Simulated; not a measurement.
**Cl-GeGe-Cl chair bilayer (AA) in a perpendicular field**

What dipole does a perpendicular field induce in the Cl-GeGe-Cl chair bilayer (AA), and does the gap follow? A positive field points along +c.

Program: an electronic-structure code. Level of theory: plane-wave DFT, PBE-D3(BJ), built-in PAW. Results are calculated unless marked as measured.

This is a report of a sequence of runs, with most program output left out.

## Step 1: The starting structure

The cell holds 8 atoms: 4 Cl and 4 Ge. Its edges and angles: a = 3.960 Å, b = 3.960 Å, c = 58.180 Å, α = 90.0°, β = 90.0°, γ = 120.0°. Regions: layer 1: Cl-GeGe-Cl chair, 4 atoms (2 Cl and 2 Ge); layer 2: Cl-GeGe-Cl chair, 4 atoms (2 Cl and 2 Ge). Vacuum lies along c.

## Step 2: Relaxing the slab

The starting cell is a guess, so the in-plane lattice and the atoms are relaxed first, with the slab cut off from its images along the normal.

input.yaml

```yaml
crystal:
  lattice:
    - [3.96, 0.0, 0.0]
    - [-1.98, 3.429460599, 0.0]
    - [0.0, 0.0, 58.1800000011]
  atoms:
    - { symbol: Cl, position: [0.6666666667, 0.3333333333, 0.3832932279] }
    - { symbol: Ge, position: [0.6666666667, 0.3333333333, 0.4214506704] }
    - { symbol: Ge, position: [0.3333333333, 0.6666666667, 0.4352011] }
    - { symbol: Cl, position: [0.3333333333, 0.6666666667, 0.4733585424] }
    - { symbol: Cl, position: [0.6666666667, 0.3333333333, 0.5266414576] }
    - { symbol: Ge, position: [0.6666666667, 0.3333333333, 0.5647989] }
    - { symbol: Ge, position: [0.3333333333, 0.6666666667, 0.5785493296] }
    - { symbol: Cl, position: [0.3333333333, 0.6666666667, 0.6167067721] }
  periodic: [true, true, false]
kpoints:
  mp_grid: { grid: [12, 12, 1] }
hamiltonian:
  xc: pbe
  dispersion: d3bj
scf:
  occupations: { method: fermi_dirac, width: 0.05 }
  convergence: { dr2_threshold: 1.0e-09 }
relax:
  f_tol: 0.004
  max_steps: 90
  cell: {}
output:
  write_potential: true
  write_density: true
  volumetric_format: npy
```

Run with:

```
> dft run input.yaml --threads 4 --pin off --max-ram 6144MiB --backend cpu --events-out ev --progress --plain --runs-dir out
```

It took 45 s on 4 threads of Intel Xeon 6975P-C (Granite Rapids), shared host; peak memory 1.9 GiB.

Step by step:

```
step  energy less that of the first step (eV)  largest force component (eV/Å)  volume (Å³)
   1                                   0.0000                          0.7397       790.12
   2                                  -0.2348                          0.3920       845.50
   3                                  -0.2873                          0.1880       875.17
   4                                  -0.2990                          0.0217       867.64
   5                                  -0.2993                          0.0070       865.89
   6                                  -0.2993                          0.0030       865.78
  7*                                  -0.3020                          0.0030       865.78
```

Relaxation steps marked * repeat the geometry before them on a plane-wave basis chosen anew for their cell, so energy and pressure can jump there.

The run keeps the 12 symmetry operations that it works with, so distortions that break them were not tested.

```
cell as run  before  after  change
      a (Å)   3.960  4.145  +4.7 %
      b (Å)   3.960  4.145  +4.7 %
```

The atoms that moved most (Å, along periodic axes as changes of fractional coordinates times the final cell, across vacuum about the mean position):

```
atom     dx     dy      dz  length
 Cl1  0.000  0.000   0.340   0.340
 Cl8  0.000  0.000  -0.340   0.340
 Ge7  0.000  0.000  -0.299   0.299
 Ge2  0.000  0.000   0.299   0.299
 Ge6  0.000  0.000  -0.191   0.191
 Ge3  0.000  0.000   0.191   0.191
 Cl4  0.000  0.000   0.149   0.149
 Cl5  0.000  0.000  -0.149   0.149
```

Numbers from this step:

```
energy at zero smearing : -21503.6823 eV
```

The lattice constant a goes from 3.960 to 4.145 Å.

## Step 3: Single point, field 0, start network

A sawtooth potential applies the field, turning back in the middle of the vacuum. With the dipole correction the typed value is the field outside the slab. The induced dipole is small, so the SCF threshold is tight.

The cell differs from the one that the last finished run ended in (c 58.180 → 30.901 Å).

input.yaml

```yaml
crystal:
  lattice:
    - [4.1452585707, 0.0, 0.0]
    - [-2.0726292853, 3.5898992275, 0.0]
    - [0.0, 0.0, 30.9007556418]
  atoms:
    - { symbol: Cl, position: [0.6666666667, 0.3333333333, 0.2912550134] }
    - { symbol: Ge, position: [0.6666666667, 0.3333333333, 0.361769521] }
    - { symbol: Ge, position: [0.3333333333, 0.6666666667, 0.3841627851] }
    - { symbol: Cl, position: [0.3333333333, 0.6666666667, 0.4546693962] }
    - { symbol: Cl, position: [0.6666666667, 0.3333333333, 0.5453306038] }
    - { symbol: Ge, position: [0.6666666667, 0.3333333333, 0.6158372149] }
    - { symbol: Ge, position: [0.3333333333, 0.6666666667, 0.638230479] }
    - { symbol: Cl, position: [0.3333333333, 0.6666666667, 0.7087449866] }
kpoints:
  mp_grid: { grid: [12, 12, 1] }
  band_path:
    path: [[0, 0, 0], [0.5, 0, 0], [0.33333333, 0.33333333, 0], [0, 0, 0]]
    npoints: 16
hamiltonian:
  xc: pbe
  dispersion: d3bj
scf:
  occupations: { method: fermi_dirac, width: 0.02585 }
  convergence: { dr2_threshold: 1.0e-10 }
efield:
  axis: 3
  dipole_correction: true
  ramp_position: 0.97
  ramp_width: 0.06
  amplitude: 0
output:
  dos: { projected: true, e_range: [-6, 5] }
  bader: true
  write_potential: true
  write_density: true
  volumetric_format: npy
  elf: true
```

Wall time 28 s (4 threads); peak memory 1.3 GiB; 1.8 min of CPU time.

Numbers from this step:

```
energy at zero smearing            : -21503.6836 eV
dipole along the normal            : 1.15e-6 e·Å
gap along the path                 : 0.1529 eV
smallest direct gap along the path : 0.1529 eV
ionisation energy, upper face      : 6.162 eV
electron affinity, upper face      : 6.009 eV
gap, the smaller of path and mesh  : 0.1529 eV
```

Running mean over a fixed 2.7 Å (it still follows the layers) of the planar mean; the ramp of the sawtooth is left out. Table of electron's electrostatic potential energy less the Fermi level by z:

```
z (Å)  electron's electrostatic potential energy less the Fermi level (eV)
    4                                                                 6.08
    5                                                                 6.08
    6                                                                 6.07
    7                                                                 5.75
    8                                                                 3.32
    9                                                                 1.76
   10                                                                -1.43
   11                                                                -3.90
   12                                                                -3.99
   13                                                                -1.61
   14                                                                 1.60
   15                                                                 2.59
   16                                                                 2.53
   17                                                                 1.38
   18                                                                -1.93
   19                                                                -4.15
   20                                                                -3.72
   21                                                                -1.08
   22                                                                 1.93
   23                                                                 3.57
   24                                                                 5.84
   25                                                                 6.07
   26                                                                 6.08
   27                                                                 6.08
```

The density of states has structure finer than the step of the table below, so its rows give means over 0.25 eV, whole bins alone (the curve runs from -6 to 2.05 eV). Peaks (eV: height): -4.260: 13.5, -4.130: 12.8, -4.040: 15.1, -3.820: 18.2, -2.970: 22.9, -2.440: 31.9, -2.360: 23.9.

Table of density of states by energy, zero at the Fermi level of the run, which the smearing sets inside the gap; means over each step:

```
energy (eV)  density of states (states/eV a cell)
      -5.75                                 0.229
      -5.50                                     0
      -5.25                                     0
      -5.00                                     0
      -4.75                                     0
      -4.50                                  2.88
      -4.25                                  8.38
      -4.00                                  9.85
      -3.75                                  9.45
      -3.50                                  5.77
      -3.25                                  5.51
      -3.00                                  7.53
      -2.75                                  10.9
      -2.50                                  19.2
      -2.25                                  10.8
      -2.00                                  2.10
      -1.75                                  2.54
      -1.50                                  3.36
      -1.25                                  3.71
      -1.00                                  4.26
      -0.75                                  2.30
      -0.50                                  1.53
      -0.25                                  1.08
       0.00                                0.0522
       0.25                                0.0327
       0.50                                0.0797
       0.75                                 0.127
       1.00                                 0.209
       1.25                                 0.427
       1.50                                  1.70
       1.75                                  3.27
```

Projected DOS per atom over height of the atomic layer and energy from the Fermi level. Layers: Cl Ge Ge Cl Cl Ge Ge Cl from below.

Ten even steps from '0' (0.00 states/eV) to '9' (4.46 states/eV), each cell a mean:
```
01100110
00000000
00000000
00000000
00000000
00000000
00000000
00000000
11111111
10011001
10000001
20022002
90099009
40044004
11111111
21122112
32233223
11122111
00000000
00000000
00000000
00000000
```
Columns: height of the atomic layer (Å) from 9 to 21.9 (not evenly spaced); rows upwards: energy from the Fermi level (eV) from -5.96 to 2.05.

The electronic bands at the labelled points (eV, zero at the Fermi level of the run, which the smearing sets inside the gap):

```
  point  band 39  band 40  band 41  band 42  band 43  band 44  band 45  band 46
      Γ    -0.12    -0.12    -0.08    -0.08     0.07     0.08     1.80     2.20
halfway    -2.09    -1.98    -0.71    -0.64     1.69     1.74     2.38     2.56
      M    -2.50    -2.36    -1.06    -0.96     1.29     1.36     3.22     3.23
halfway    -2.44    -2.41    -1.58    -1.44     2.71     2.83     3.49     3.51
      K    -2.40    -2.40    -1.89    -1.72     3.55     3.55     3.73     3.73
halfway    -2.14    -2.04    -1.11    -1.02     2.52     2.59     2.90     2.92
      Γ    -0.12    -0.12    -0.08    -0.08     0.07     0.08     1.80     2.20
```

Valence density in the ca plane at fractional y = 0.333, with atoms of Cl and Ge within 0.2 Å of it. It is the smooth field of the valence electrons, not physical close to the nuclei.

Ten steps, logarithmic in the rise over the least value, from '0' (0 e/Å³) to '9' (39 e/Å³), each cell a mean:
```
00000000000000000011100011110000000000001110
00000000000000000123221123210000000000023321
00000000000000001233332258621000000000133332
00000000000000001231232279831000000000132133
00000000000000000233321257521000000000123332
00000000000000000122211122210000000000012221
00000000000000000011100001110000000000001110
00000000000000000000000000110000000000000000
00000000000000000000000000000000010000000000
00000000000000000000000000000000000000000000
00000000000000000000000000100000000000000000
```
Columns run along c (16.0 Å, from fractional 0.07 to 0.59 of the cell), rows up along a (4.1 Å). Atoms in or near the plane, at fractional coordinates: Cl at (0.29, 0.67), Ge at (0.36, 0.67), Cl at (0.55, 0.67).

ELF in the ca plane at fractional y = 0.333, with atoms of Cl and Ge within 0.2 Å of it. It is the smooth field of the valence electrons, not physical close to the nuclei.

Values, 6 rows by 16 columns, each cell a mean:
```
0.00 0.00 0.00 0.00 0.01 0.21 0.78 0.77 0.33 0.50 0.35 0.11 0.22 0.12 0.79 0.71
0.00 0.00 0.00 0.00 0.01 0.30 0.78 0.64 0.39 0.13 0.31 0.01 0.01 0.28 0.75 0.67
0.00 0.00 0.00 0.00 0.01 0.29 0.82 0.74 0.39 0.21 0.32 0.02 0.02 0.25 0.81 0.74
0.00 0.00 0.00 0.00 0.00 0.16 0.70 0.67 0.28 0.58 0.35 0.19 0.37 0.08 0.69 0.61
0.00 0.00 0.00 0.00 0.00 0.01 0.09 0.09 0.10 0.50 0.31 0.45 0.74 0.14 0.08 0.08
0.00 0.00 0.00 0.00 0.00 0.03 0.24 0.23 0.13 0.55 0.32 0.41 0.69 0.11 0.22 0.20
```
Columns run along c (16.0 Å, from fractional 0.07 to 0.59 of the cell), rows up along a (4.1 Å). Atoms in or near the plane, at fractional coordinates: Cl at (0.29, 0.67), Ge at (0.36, 0.67), Cl at (0.55, 0.67).

Electrostatic potential energy in the ca plane at fractional y = 0.333, with atoms of Cl and Ge within 0.2 Å of it. With pseudopotentials it is smooth inside the atoms' cores, unlike the true potential.

Ten even steps from '0' (-46 eV) to '9' (5 eV), each cell a mean:
```
99999999999999999998999887788999999999999899
99999999999999999854578743468999999999975468
99999999999999999510047420147999999999830016
99999999999999998400027410037899999999820004
99999999999999999610157521247999999999840026
99999999999999999865688754578999999999986568
99999999999999999999999888888999999999999999
99999999999999999999999998888999999999999999
99999999999999999999999998888899999999999999
99999999999999999999999998888899999999999999
99999999999999999999999998888999999999999999
```
Columns run along c (16.0 Å, from fractional 0.07 to 0.59 of the cell; values clipped at the 3rd and 97th percentile), rows up along a (4.1 Å). Atoms in or near the plane, at fractional coordinates: Cl at (0.29, 0.67), Ge at (0.36, 0.67), Cl at (0.55, 0.67).

The gap is 0.15 eV, with the valence edge 6.16 eV and the conduction edge 6.01 eV under the upper vacuum level.

## Step 4: Single point, field 0.1 V/Å

input.yaml: that of step 3 with these lines changed.

```diff
@@ -28,8 +28,6 @@
   dipole_correction: true
-  ramp_position: 0.97
-  ramp_width: 0.06
-  amplitude: 0
+  ramp_position: 0.9586
+  ramp_width: 0.0828
+  amplitude: 0.1
 output:
-  dos: { projected: true, e_range: [-6, 5] }
-  bader: true
   write_potential: true
@@ -37,2 +35 @@
   volumetric_format: npy
-  elf: true
```

It took 12 s on 4 threads; peak memory 1.2 GiB; 47 s of CPU time.

The dipole is 0.103 e·Å, and the gap 0.067 eV.

## Step 5: Atoms held, field -0.1 V/Å

input.yaml: that of step 4 with these lines changed.

```diff
@@ -30,3 +30,3 @@
   ramp_width: 0.0828
-  amplitude: 0.1
+  amplitude: -0.1
 output:
```

The job ended after 12 s (4 threads; peak memory 1.2 GiB; 47 s of CPU time).

The dipole is -0.103 e·Å, and the gap 0.067 eV.

## Step 6: Single point, field 0.2 V/Å

input.yaml: that of step 5 with these lines changed.

```diff
@@ -30,3 +30,3 @@
   ramp_width: 0.0828
-  amplitude: -0.1
+  amplitude: 0.2
 output:
```

The job ended after 12 s (4 threads; peak memory 1.2 GiB).

The dipole is 0.209 e·Å.

## Step 7: Single point, field -0.2 V/Å

input.yaml: that of step 6 with these lines changed.

```diff
@@ -30,3 +30,3 @@
   ramp_width: 0.0828
-  amplitude: 0.2
+  amplitude: -0.2
 output:
```

Wall time 12 s (4 threads); peak memory 1.2 GiB; 48 s of CPU time.

The dipole is -0.209 e·Å.

## Step 8: Single point, field 0.35 V/Å

input.yaml: that of step 7 with these lines changed.

```diff
@@ -28,6 +28,8 @@
   dipole_correction: true
-  ramp_position: 0.9586
-  ramp_width: 0.0828
-  amplitude: -0.2
+  ramp_position: 0.9396
+  ramp_width: 0.1208
+  amplitude: 0.35
 output:
+  dos: { projected: true, e_range: [-6, 5] }
+  bader: true
   write_potential: true
@@ -35 +37,2 @@
   volumetric_format: npy
+  elf: true
```

It took 29 s on 4 threads; peak memory 1.3 GiB; 1.9 min of CPU time.

The dipole is 0.359 e·Å.

## Step 9: Response, atoms held

This step: plane-wave DFT, PBE-D3(BJ), built-in PAW; response to a field along the normal, atoms held.

The dipoles give the slope, and the difference of two potentials shows where the field is screened.

This step gave:

| Item | Value |
| --- | --- |
| equivalent conductor thickness p/(ε₀AE) | 12.51 Å |
| distance between the outer atoms | 12.90 Å |

Dipole of the cell against applied field:

```
applied field (V/Å)  dipole of the cell (e·Å)
             -0.200                    -0.209
             -0.100                    -0.103
              0.000                    1.1e-6
              0.100                     0.103
              0.200                     0.209
              0.350                     0.359
```

Local field over the applied field, running mean. From the potentials at -0.1 and 0.1 V/Å; running mean over 2.5 Å. Table of local field over applied field by z:

z (Å), local field over applied field and a bar:
```
        5      0.999 ##############################
        6      0.991 ##############################
        7      0.903 ###########################
        8      0.618 ##################
        9      0.328 ########
       10      0.202 ####
       11      0.129 ##
       12      0.073 
       13      0.083 
       14      0.148 ##
       15      0.236 #####
       16      0.231 #####
       17      0.140 ##
       18      0.078 
       19      0.079 
       20      0.133 ##
       21      0.210 ####
       22      0.351 #########
       23      0.650 ###################
       24      0.921 ###########################
       25      0.993 ##############################
       26      1.000 ##############################
```

The induced electron density oscillates, so the rows of the table below give means over windows of 1 Å about each position, cut where the curve ends. Its maxima inside the range that stand out by 2 % of the span (Å: e/Å³ per V/Å): 8.3: 0.00390, 9.4: 3.0e-4, 11.0: 0.00255, 13.0: 4.7e-4, 13.9: 9.8e-5, 16.2: 0.00181, 17.3: 2.1e-4, 18.7: 0.00139, 20.9: 0.00112, 21.7: 5.9e-5. Its minima: 9.2: -5.9e-5, 10.0: -0.00112, 12.2: -0.00139, 13.6: -2.1e-4, 14.7: -0.00181, 17.0: -9.8e-5, 17.9: -4.7e-4, 19.9: -0.00255, 21.5: -3.0e-4, 22.6: -0.00390.

Electrons, planar mean, per unit field. Induced electron density against z; means over each step:

z (Å), induced electron density (e/Å³ per V/Å) and a bar from the least value:
```
        5    0.00000 ##############
        6    0.00005 ###############
        7    0.00056 #################
        8    0.00295 ##############################
        9    0.00099 ####################
       10   -0.00059 ###########
       11    0.00167 #######################
       12   -0.00074 ###########
       13    0.00017 ###############
       14   -0.00038 ############
       15   -0.00114 ########
       16    0.00127 #####################
       17    0.00025 ################
       18   -0.00011 ##############
       19    0.00059 ##################
       20   -0.00158 ######
       21    0.00057 #################
       22   -0.00131 #######
       23   -0.00274 
       24   -0.00044 ############
       25   -0.00003 ##############
       26    0.00000 ##############
```

The smaller of the gaps on the path and on the k-mesh, counted as 0 under 0.03 eV. The gap by applied field:

```
applied field (V/Å)  gap (eV)
             -0.200         0
             -0.100    0.0667
              0.000     0.153
              0.100    0.0667
              0.200         0
              0.350         0
```

By hand: between -0.1 and 0.1 V/Å the dipole changes by 0.2057 e·Å, a slope of 1.028 e·Å²/V. A perfect conductor of thickness t has p = ε₀AEt, so t = 180.95 × 1.028 / 14.881 = 12.51 Å (e/ε₀ = 180.95 V·Å, A in Å²).

The induced dipole is that of a conductor 12.51 Å thick.

(Part 1 of 2 ends here.)

[Logs are printed without paths, hosts, clocks, repeated set-up lines and the standing remarks that a program may print on its own settings, such as how far it seeks lower states.]

[Hosts, paths, dates, database ids (printed as entryN), source tags and the programs' standing remarks are cut or masked in the printed files.]

[Maps of the electrostatic potential energy from the program leave out the sawtooth potential of an applied field or a dipole correction, so their vacuum need not be flat; planar profiles and work functions include it.]

[The density of states shown here was stored with 400 of the rows of the run's finer table, so its peaks can read low, often by over a quarter, or be missed, and its means over a window can be off by a tenth or more.]
